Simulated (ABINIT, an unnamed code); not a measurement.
Entries from a set of simulations; values are calculated unless marked as measured.

**GeBr2 (Fm-3m): from the cell to the phonon bands**

Symmetry: Fm-3m, No. 225, cubic system. The conventional cell has a = 6.776 Å, b = 6.776 Å, c = 6.776 Å, α = 90.00°, β = 90.00°, γ = 90.00°. Nearest to Ge lie 8 Br at 2.93 Å. Br has 4 Ge at 2.93 Å nearest. Farther neighbours and most contacts between anions are not listed.

```xyz
3
Lattice="0.0000 3.3882 3.3882 3.3882 0.0000 3.3882 3.3882 3.3882 0.0000" Properties=species:S:1:pos:R:3 pbc="T T T"
Ge    0.0000    0.0000    0.0000
Br    1.6941    1.6941    1.6941
Br    5.0823    5.0823    5.0823
```

```yaml
method: DFT LDA, scalar-relativistic, plane waves, HGH norm-conserving pseudopotentials
program: ABINIT 10.8.3
settings_of_one_run: cutoff 20 Ha, 6×6×6 k-mesh, nonlocal form spherical harmonics, fixed occupations, tolvrs 1.00e-10, 2×2×2 q-mesh
notes: The structure was built from a prototype and need not be the compound’s stable phase. The program’s warnings: Pseudopotential file pspxc: 1, not equal TO input ixc: 7 
 and ASR/=0 not allowed with q/=0 => ASR reset to 0 locally 
. The base run prints -2.3 GPa, mostly the error of a finite basis; the relaxation, with a smoothed and higher cutoff, had brought the cell to rest. An error of this size shows a cutoff that is short for these files. The most unstable solved mode lies at q = (0.5, 0.5, 0), on the zone boundary, so the distortion that it points to doubles the cell. These are harmonic frequencies at zero temperature: anharmonic shifts and linewidths and thermal expansion are left out. The HGH files keep few electrons and have no core correction, which is cheap but rough for Ge.
space_group_after_relaxation: Fm-3m
volume_per_atom: 25.9 Å³
highest_optical_zone_centre_mode_no_lo_to_term: 133.0 cm⁻¹
lowest_optical_zone_centre_mode: -36.8 cm⁻¹
mean_high_frequency_dielectric_constant: 8.32
largest_born_charge_in_size_third_of_the_trace: 4.39 e
q_mesh: 2×2×2
lowest_mode_on_the_q_mesh_acoustic_ones_at_the_zone_centre_apart: -69.4 cm⁻¹
imaginary_modes_on_the_q_mesh: yes
```

GeBr2 (Fm-3m) is unstable: a mode solved on the 2×2×2 mesh is imaginary, 69i cm⁻¹; its spectrum reaches 167 cm⁻¹. At the LDA level the optical modes of GeBr2 (Fm-3m) at the zone centre (no LO-TO term) run from 37i to 133 cm⁻¹, so the structure is a saddle point, with 3 modes beyond 10i cm⁻¹ there.

Measured cost of this study's runs, whether or not they are used above (LDA, GeBr2, 3 atoms), on shared hosts:

| program | run | k-mesh | cutoff | hardware | wall time |
| --- | --- | --- | --- | --- | --- |
| unnamed code | SCF | 4×4×4 | 1061.2 eV | 4 threads of Arm Neoverse V2 | 0.59 s |
| unnamed code | cell relaxation | 6×6×6 | 1061.2 eV | 4 threads of Arm Neoverse V2 | 4.3 s |

Each time is that of one step. Some steps read the files of earlier runs, which need not all be listed here.

[Host names and launcher messages were left out of these logs when they were recorded.]

[Logs are printed without paths, hosts, clocks, repeated set-up lines and the standing remarks that a program may print on its own settings, such as how far it seeks lower states.]

[Hosts, paths, dates, database ids (printed as entryN), source tags and the programs' standing remarks are cut or masked in the printed files.]
